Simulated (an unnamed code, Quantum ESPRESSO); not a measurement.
# Pt: work function by face, part 5 of 6

Which face of Pt holds its electrons most tightly, and does packing explain the order?

Quantum ESPRESSO 7.5; plane-wave DFT, PBE, GBRV ultrasoft pseudopotentials; geometry and cross-check by the unnamed code with PAW datasets.

So far. Step 11 (Potential by pp.x of (100)): On (100) the work function under PBEsol lies +0.13 eV from PBE's. Step 12 (Relaxation with the unnamed code of (110)): The relaxation lowers the energy by 24 meV an atom. Held were the atoms numbered 3, 4 and 5; the forces quoted are those on the free ones.

## Step 13: Ground state of (110), PBE

Level of this step: plane-wave DFT, PBE, GBRV ultrasoft pseudopotentials (Quantum ESPRESSO 7.5).

File 110.pbe.in:

```
&control
  prefix = '110.pbe'
  outdir = './out'
  pseudo_dir = './pseudo'
  calculation = 'scf'
  tprnfor = .true.
/
&system
  ibrav = 0
  nat = 7
  ntyp = 1
  ecutwfc = 40
  ecutrho = 200
  occupations = 'smearing'
  smearing = 'mv'
  degauss = 0.02
/
&electrons
  conv_thr = 1e-07
  mixing_beta = 0.4
  electron_maxstep = 120
  mixing_mode = 'local-TF'
/
ATOMIC_SPECIES
  Pt  195.0840  pt_pbe_v1.4.uspp.F.UPF
CELL_PARAMETERS angstrom
  3.92000000000000 0.00000000000000 0.00000000000000
  0.00000000000000 2.77185858230000 0.00000000000000
  0.00000000000000 0.00000000000000 24.31557574680000
ATOMIC_POSITIONS crystal
  Pt  0.000000000000 0.000000000000 0.329503423179
  Pt  0.500000000000 0.500000000000 0.379837643954
  Pt  0.000000000000 0.000000000000 0.443002407000
  Pt  0.500000000000 0.500000000000 0.500000000000
  Pt  0.000000000000 0.000000000000 0.556997593000
  Pt  0.500000000000 0.500000000000 0.620162303824
  Pt  0.000000000000 -0.000000000000 0.670496480486
K_POINTS automatic
  8 12 1 0 0 0
```

Started as:

```bash
OMP_NUM_THREADS=1 mpirun -n 4 pw.x -nk 4 -in 110.pbe.in > 110.pbe.out
```

Output:

```text
[banner, memory and clock lines left out]
Program PWSCF v.7.5 starts

          URL

     Message from routine setup:
     using ibrav=0 with symmetry is DISCOURAGED, use correct ibrav instead

     G-vector sticks info

     bravais-lattice index     =            0
     lattice parameter (alat)  =       7.4077  a.u.
     unit-cell volume          =    1782.9464 (a.u.)^3
     number of atoms/cell      =            7
     number of atomic types    =            1
     number of electrons       =       112.00
     number of Kohn-Sham states=           67
     kinetic-energy cutoff     =      40.0000  Ry
     charge density cutoff     =     200.0000  Ry
     scf convergence threshold =      1.0E-07
     mixing beta               =       0.4000
     number of iterations used =            8  local-TF  mixing
     Exchange-correlation=  SLA  PW   PBX  PBC
                           (   1   4   3   4   0   0   0)

     celldm(1)=   7.407726  celldm(2)=   0.000000  celldm(3)=   0.000000
     celldm(4)=   0.000000  celldm(5)=   0.000000  celldm(6)=   0.000000

     crystal axes: (cart. coord. in units of alat)
               a(1) = (   1.000000   0.000000   0.000000 )
               a(2) = (   0.000000   0.707107   0.000000 )
               a(3) = (   0.000000   0.000000   6.202953 )

     reciprocal axes: (cart. coord. in units 2 pi/alat)
               b(1) = (  1.000000  0.000000  0.000000 )
               b(2) = (  0.000000  1.414214  0.000000 )
               b(3) = (  0.000000  0.000000  0.161214 )

     PseudoPot. # 1 for Pt read from file:
     ./pseudo/pt_pbe_v1.4.uspp.F.UPF
     Pseudo is Ultrasoft + core correction, Zval = 16.0
     Generated by new atomic code, or converted to UPF format
     Using radial grid of  985 points,  6 beta functions with:
                l(1) =   0
                l(2) =   0
                l(3) =   1
                l(4) =   1
                l(5) =   2
                l(6) =   2
     Q(r) pseudized with  8 coefficients,  rinner =    1.300   1.300   1.300
                                                       1.300   1.300

     atomic species   valence    mass     pseudopotential
     Pt               16.00   195.08400     Pt( 1.00)

      8 Sym. Ops., with inversion, found

   Cartesian axes

     site n.     atom                  positions (alat units)
         1        Pt     tau(   1) = (   0.0000000   0.0000000   2.0438942  )
         2        Pt     tau(   2) = (   0.5000000   0.3535534   2.3561151  )
         3        Pt     tau(   3) = (   0.0000000   0.0000000   2.7479231  )
         4        Pt     tau(   4) = (   0.5000000   0.3535534   3.1014765  )
         5        Pt     tau(   5) = (   0.0000000   0.0000000   3.4550299  )
         6        Pt     tau(   6) = (   0.5000000   0.3535534   3.8468376  )
         7        Pt     tau(   7) = (   0.0000000   0.0000000   4.1590582  )

     number of k points=    35  Marzari-Vanderbilt smearing, width (Ry)=  0.0200
                       cart. coord. in units 2pi/alat
        k(    1) = (   0.0000000   0.0000000   0.0000000), wk =   0.0208333
        k(    2) = (   0.0000000   0.1178511   0.0000000), wk =   0.0416667
        k(    3) = (   0.0000000   0.2357023   0.0000000), wk =   0.0416667
        k(    4) = (   0.0000000   0.3535534   0.0000000), wk =   0.0416667
        k(    5) = (   0.0000000   0.4714045   0.0000000), wk =   0.0416667
        k(    6) = (   0.0000000   0.5892557   0.0000000), wk =   0.0416667
        k(    7) = (   0.0000000  -0.7071068   0.0000000), wk =   0.0208333
        k(    8) = (   0.1250000   0.0000000   0.0000000), wk =   0.0416667
        k(    9) = (   0.1250000   0.1178511   0.0000000), wk =   0.0833333
        k(   10) = (   0.1250000   0.2357023   0.0000000), wk =   0.0833333
        k(   11) = (   0.1250000   0.3535534   0.0000000), wk =   0.0833333
        k(   12) = (   0.1250000   0.4714045   0.0000000), wk =   0.0833333
        k(   13) = (   0.1250000   0.5892557   0.0000000), wk =   0.0833333
        k(   14) = (   0.1250000  -0.7071068   0.0000000), wk =   0.0416667
        k(   15) = (   0.2500000   0.0000000   0.0000000), wk =   0.0416667
        k(   16) = (   0.2500000   0.1178511   0.0000000), wk =   0.0833333
        k(   17) = (   0.2500000   0.2357023   0.0000000), wk =   0.0833333
        k(   18) = (   0.2500000   0.3535534   0.0000000), wk =   0.0833333
        k(   19) = (   0.2500000   0.4714045   0.0000000), wk =   0.0833333
        k(   20) = (   0.2500000   0.5892557   0.0000000), wk =   0.0833333
        k(   21) = (   0.2500000  -0.7071068   0.0000000), wk =   0.0416667
        k(   22) = (   0.3750000   0.0000000   0.0000000), wk =   0.0416667
        k(   23) = (   0.3750000   0.1178511   0.0000000), wk =   0.0833333
        k(   24) = (   0.3750000   0.2357023   0.0000000), wk =   0.0833333
        k(   25) = (   0.3750000   0.3535534   0.0000000), wk =   0.0833333
        k(   26) = (   0.3750000   0.4714045   0.0000000), wk =   0.0833333
        k(   27) = (   0.3750000   0.5892557   0.0000000), wk =   0.0833333
        k(   28) = (   0.3750000  -0.7071068   0.0000000), wk =   0.0416667
        k(   29) = (  -0.5000000   0.0000000   0.0000000), wk =   0.0208333
        k(   30) = (  -0.5000000   0.1178511   0.0000000), wk =   0.0416667
        k(   31) = (  -0.5000000   0.2357023   0.0000000), wk =   0.0416667
        k(   32) = (  -0.5000000   0.3535534   0.0000000), wk =   0.0416667
        k(   33) = (  -0.5000000   0.4714045   0.0000000), wk =   0.0416667
        k(   34) = (  -0.5000000   0.5892557   0.0000000), wk =   0.0416667
        k(   35) = (  -0.5000000  -0.7071068   0.0000000), wk =   0.0208333

     Dense  grid:    85213 G-vectors     FFT dimensions: (  36,  24, 216)

     Smooth grid:    60937 G-vectors     FFT dimensions: (  30,  24, 192)

     Initial potential from superposition of free atoms

     starting charge     108.4999, renormalised to     112.0000

     negative rho (up, down):  1.347E+00 0.000E+00
     Starting wfcs are   84 randomized atomic wfcs

     Self-consistent Calculation

     iteration #  1     ecut=    40.00 Ry     beta= 0.40
     Davidson diagonalization with overlap
     ethr =  1.00E-02,  avg # of iterations =  6.7

     negative rho (up, down):  1.281E+00 0.000E+00

     total energy              =   -1474.94404453 Ry
     estimated scf accuracy    <      17.51272009 Ry

     iteration #  2     ecut=    40.00 Ry     beta= 0.40
     Davidson diagonalization with overlap
     ethr =  1.00E-02,  avg # of iterations =  1.0

[...]
0.1971   0.3935   0.6921   0.7618   1.2010   1.2803   1.4426   1.5409
     1.6259   1.7585   1.9467   2.1247   2.2642   2.3986   2.4425   2.4595
     2.6258   2.9658   3.2599   3.6766   3.9134   3.9303   4.0218   4.1668
     4.4647   4.8095   4.8162   4.9901   5.1218   5.2142   5.4853   5.4955
     5.6557   6.6591   7.7698   8.1871   8.7920   9.6893   9.8442  11.9436
    12.0551  13.0134  13.4731

          k = 0.3750 0.5893 0.0000 (  7608 PWs)   bands (ev):

   -47.1674 -47.1211 -47.1138 -47.0918 -47.0760 -47.0146 -46.9566 -46.9263
   -46.9128 -46.9041 -46.8399 -46.8013 -46.7404 -46.7014 -46.6575 -46.4868
   -46.4866 -46.2622 -46.2621 -46.0634 -46.0628  -0.9277  -0.5167  -0.0778
     0.1271   0.1896   0.4124   0.6392   1.0206   1.3022   1.3739   1.4734
     1.7858   1.8036   1.9393   2.1880   2.3769   2.4623   2.5775   2.7820
     3.0366   3.1587   3.2461   3.7614   4.2585   4.3343   4.4987   4.5381
     4.8817   5.0222   5.5115   5.5562   5.6687   5.6742   5.7731   5.8718
     5.9120   7.4262   8.2443   9.0181   9.5562  10.5746  10.7454  11.6278
    11.7868  12.9324  13.1180

          k = 0.3750-0.7071 0.0000 (  7606 PWs)   bands (ev):

   -47.1821 -47.1357 -47.1292 -47.0955 -47.0916 -47.0197 -46.9425 -46.9320
   -46.9245 -46.8994 -46.8347 -46.8076 -46.7449 -46.6999 -46.6560 -46.4987
   -46.4984 -46.2621 -46.2620 -46.0629 -46.0622  -0.9105  -0.6412  -0.1409
     0.0860   0.1091   0.2808   0.5879   0.9539   1.2692   1.3019   1.3620
     1.7233   1.9375   2.0931   2.2230   2.3030   2.5649   2.7171   2.8366
     3.1050   3.2511   3.3649   3.7819   4.3974   4.4272   4.4295   4.5525
     5.0477   5.3120   5.4994   5.8208   5.9486   5.9539   5.9651   6.1073
     7.1582   7.3758   8.7746   8.9952  10.6720  10.6852  11.6731  11.7442
    11.9537  12.0842  12.0932

          k =-0.5000 0.0000 0.0000 (  7574 PWs)   bands (ev):

   -47.1768 -47.0367 -47.0351 -46.9811 -46.9357 -46.8717 -46.8709 -46.8605
   -46.8037 -46.7987 -46.7982 -46.7706 -46.7309 -46.7300 -46.6609 -46.2960
   -46.2959 -46.2731 -46.2729 -46.0699 -46.0695  -1.2921  -1.2811  -1.1394
    -1.0514  -0.9711  -0.1493  -0.0756   0.7717   1.0583   1.5888   1.9395
     2.0341   2.1389   2.2459   2.2586   2.3257   2.3684   2.4941   2.7949
     2.7972   3.0384   3.2778   3.3546   3.4604   3.6881   3.8774   4.0460
     4.3336   4.9243   5.0090   5.1570   5.4900   5.4947   5.4953   5.5989
     5.6793   5.7902   5.8368   5.9101   5.9629   6.0414   6.2503   8.1072
     8.3070  12.2001  12.8161

          k =-0.5000 0.1179 0.0000 (  7636 PWs)   bands (ev):

   -47.1711 -47.0337 -47.0299 -46.9854 -46.9502 -46.8880 -46.8791 -46.8619
   -46.8187 -46.8180 -46.7997 -46.7835 -46.7259 -46.7252 -46.6620 -46.3109
   -46.3108 -46.2715 -46.2713 -46.0695 -46.0690  -1.1384  -1.1046  -0.9568
    -0.8706  -0.7746   0.0297   0.1272   0.8335   1.0420   1.5424   1.9953
     2.0077   2.0082   2.1722   2.1783   2.2896   2.4115   2.4827   2.5054
     2.8977   3.0271   3.1279   3.1839   3.5682   3.7876   3.8657   3.8978
     4.3713   4.3908   4.8686   4.9399   5.0409   5.1777   5.2301   5.5006
     5.5468   5.6073   5.9171   6.1109   6.5227   6.8805   7.4778   8.3435
     8.6858  12.2633  12.9517

          k =-0.5000 0.2357 0.0000 (  7598 PWs)   bands (ev):

   -47.1552 -47.0268 -47.0169 -47.0029 -46.9952 -46.9295 -46.8901 -46.8679
   -46.8674 -46.8656 -46.8098 -46.7952 -46.7199 -46.7159 -46.6646 -46.3507
   -46.3505 -46.2677 -46.2675 -46.0682 -46.0678  -0.8157  -0.6269  -0.4603
    -0.4594  -0.2472   0.4648   0.6066   1.0874   1.1511   1.4435   1.6248
     1.7245   1.9996   2.0310   2.0317   2.3055   2.3448   2.3660   2.5570
     2.7348   2.9820   3.0396   3.1953   3.3366   3.6037   3.7502   3.8284
     3.9188   4.0556   4.1357   4.8219   5.0266   5.0312   5.0666   5.5298
     5.5780   5.6608   6.3992   6.7500   7.2736   7.8183   8.8271   8.9010
     9.6386  12.4473  13.3579

          k =-0.5000 0.3536 0.0000 (  7560 PWs)   bands (ev):

   -47.1331 -47.0576 -47.0407 -47.0312 -47.0095 -46.9706 -46.9284 -46.9181
   -46.9004 -46.8779 -46.8273 -46.7944 -46.7197 -46.7079 -46.6650 -46.4028
   -46.4026 -46.2638 -46.2636 -46.0667 -46.0662  -0.6864  -0.3275   0.0477
     0.1429   0.3362   0.7426   0.9677   1.2692   1.4873   1.6122   1.6452
     1.7265   1.7926   1.8712   1.8922   1.9280   2.2238   2.3603   2.3643
     2.7740   2.9579   3.2749   3.3004   3.3739   3.4566   3.4882   3.5223
     3.7895   4.2770   4.3274   4.8128   4.9676   5.0320   5.1105   5.5345
     5.8625   6.0863   6.9059   7.3471   7.8886   8.6259   9.3152  10.3582
    10.9025  12.7901  14.0335

          k =-0.5000 0.4714 0.0000 (  7546 PWs)   bands (ev):

   -47.1341 -47.0930 -47.0896 -47.0730 -47.0391 -46.9908 -46.9713 -46.9250
   -46.9143 -46.8935 -46.8303 -46.7961 -46.7289 -46.7020 -46.6608 -46.4518
   -46.4517 -46.2609 -46.2607 -46.0653 -46.0647  -0.8030  -0.4920   0.1660
     0.4387   0.6579   0.7606   1.1350   1.1658   1.2178   1.4849   1.6822
     1.7902   1.8240   1.8614   2.1679   2.1942   2.2592   2.2976   2.5671
     2.7132   2.8090   3.2648   3.4868   3.8492   3.9311   3.9485   4.0846
     4.1912   4.7110   4.8101   5.0129   5.0782   5.1714   5.2187   5.5950
     6.2781   6.5213   7.4444   7.9177   8.5441   9.3575   9.8581  11.7614
    12.2710  13.3154  14.3201

          k =-0.5000 0.5893 0.0000 (  7578 PWs)   bands (ev):

   -47.1743 -47.1292 -47.1136 -47.0785 -47.0753 -47.0361 -46.9561 -46.9294
   -46.9121 -46.9074 -46.8271 -46.7982 -46.7422 -46.6985 -46.6553 -46.4854
   -46.4853 -46.2593 -46.2591 -46.0644 -46.0637  -0.9517  -0.6757  -0.0434
     0.2879   0.5123   0.8282   0.9442   1.0288   1.2619   1.4828   1.6649
     1.6819   1.8152   1.8238   2.0075   2.2730   2.3587   2.5225   2.7454
     2.9171   3.2258   3.4275   3.6005   4.1161   4.1353   4.2368   4.6409
     5.1269   5.1797   5.3950   5.5050   5.5185   5.6137   5.6691   5.9096
     6.5802   6.8264   8.2311   8.6147   9.6117  10.3110  10.7355  12.4087
    12.4382  12.5474  12.7968

          k =-0.5000-0.7071 0.0000 (  7596 PWs)   bands (ev):

   -47.1904 -47.1442 -47.1290 -47.0941 -47.0660 -47.0527 -46.9440 -46.9366
   -46.9254 -46.8982 -46.8252 -46.7991 -46.7488 -46.6972 -46.6530 -46.4972
   -46.4971 -46.2588 -46.2587 -46.0641 -46.0634  -1.0123  -0.7472  -0.1263
     0.2179   0.4234   0.7059   0.8461   1.1821   1.1985   1.2482   1.6471
     1.6556   1.8938   1.8987   2.0366   2.2537   2.3680   2.7021   2.7806
     3.0631   3.2211   3.5912   3.6614   4.1094   4.1115   4.2209   4.8025
     5.1542   5.7049   5.8369   5.8444   5.8799   5.9364   5.9830   6.1075
     6.6579   6.9240   8.9868   9.2155  11.2699  11.3682  11.5378  11.5858
    11.6216  11.6481  11.6823

     the Fermi energy is     5.7953 ev

!    total energy              =   -1474.67469711 Ry
     estimated scf accuracy    <       0.00000001 Ry
     smearing contrib. (-TS)   =      -0.00071220 Ry
     internal energy E=F+TS    =   -1474.67398491 Ry

     The total energy is F=E-TS. E is the sum of the following terms:
     one-electron contribution =  -11225.29369985 Ry
     hartree contribution      =    5646.77840966 Ry
     xc contribution           =    -398.09253249 Ry
     ewald contribution        =    4501.93383777 Ry

     convergence has been achieved in  15 iterations

     negative rho (up, down):  1.252E+00 0.000E+00

     Forces acting on atoms (cartesian axes, Ry/au):

     atom    1 type  1   force =     0.00000000    0.00000000    0.00328804
     atom    2 type  1   force =     0.00000000    0.00000000    0.00008133
     atom    3 type  1   force =     0.00000000    0.00000000   -0.00897482
     atom    4 type  1   force =     0.00000000    0.00000000    0.00000000
     atom    5 type  1   force =     0.00000000    0.00000000    0.00897482
     atom    6 type  1   force =     0.00000000    0.00000000   -0.00008133
     atom    7 type  1   force =     0.00000000    0.00000000   -0.00328804

     Total force =     0.013518     Total SCF correction =     0.000348

     XML data file, charge density, pseudopotentials, collected wavefunctions

```

This step gave:

| Item | Value |
| --- | --- |
| free energy | -20063.9714 eV |
| Fermi energy | 5.795 eV |

## Step 14: Electrostatic potential of (110)

File 110.pbe.pot.in:

```
&inputpp
  prefix = '110.pbe'
  outdir = './out'
  filplot = '110.pbe.pot.dat'
  plot_num = 11
/
```

Started as:

```bash
OMP_NUM_THREADS=1 mpirun -n 4 pp.x -in 110.pbe.pot.in > 110.pbe.pot.out
```

Output:

```text
[banner, memory and clock lines left out]
Program POST-PROC v.7.5 starts

          URL

     ./out/110.pbe.save/

     IMPORTANT: XC functional enforced from input :
     Exchange-correlation= PBE
                           (   1   4   3   4   0   0   0)
     Any further DFT definition will be discarded
     Please, verify this is what you really want

     negative rho (up, down):  1.252E+00 0.000E+00

     Calling punch_plot, plot_num =  11
     Writing data to file  110.pbe.pot.dat
     Message from routine chdens:
     namelist plot not found or invalid, exiting
```

Read from the output:

| Item | Value |
| --- | --- |
| work function of the upper face | 5.284 eV |
| slope of the potential above | 9.10e-5 eV/Å |
| upper vacuum line continued to the top atoms, over the Fermi level | 5.283 eV |
| work function of the lower face | 5.284 eV |
| slope of the potential below | -1.38e-4 eV/Å |
| lower vacuum line continued to the bottom atoms, over the Fermi level | 5.283 eV |

The potential energy, planar mean oscillates, so the rows of the table below give means over windows of 1.46 Å about each position, cut where the curve ends. Its maxima inside the range that stand out by 2 % of the span (Å: eV): 8.6: -12.5, 10.0: -6.16, 11.5: -9.11, 12.8: -9.11, 14.3: -6.16, 15.8: -12.5. Its minima: 8.1: -14.6, 9.1: -15.0, 10.8: -14.6, 12.2: -14.9, 13.5: -14.6, 15.2: -15.0, 16.2: -14.6.

Electrostatic potential energy of an electron; zero at the Fermi level. The potential energy, planar mean by z; means over each step:

```
z (Å)  potential energy, planar mean (eV)
 0.73                                5.28
 2.19                                5.28
 3.65                                5.28
 5.11                                5.26
 6.57                                3.74
 8.03                               -11.4
 9.49                               -11.5
10.95                               -11.9
12.41                               -12.3
13.87                               -11.0
15.33                               -13.4
16.79                               -6.29
18.25                                4.91
19.71                                5.28
21.17                                5.28
22.63                                5.28
24.09                                5.28
```

(Part 5 of 6 ends here.)

[Logs are printed without paths, hosts, clocks, repeated set-up lines and the standing remarks that a program may print on its own settings, such as how far it seeks lower states.]

[Hosts, paths, dates, database ids (printed as entryN), source tags and the programs' standing remarks are cut or masked in the printed files.]

[Maps of the electrostatic potential energy from the unnamed code leave out the sawtooth potential of an applied field or a dipole correction, so their vacuum need not be flat; planar profiles and work functions include it.]
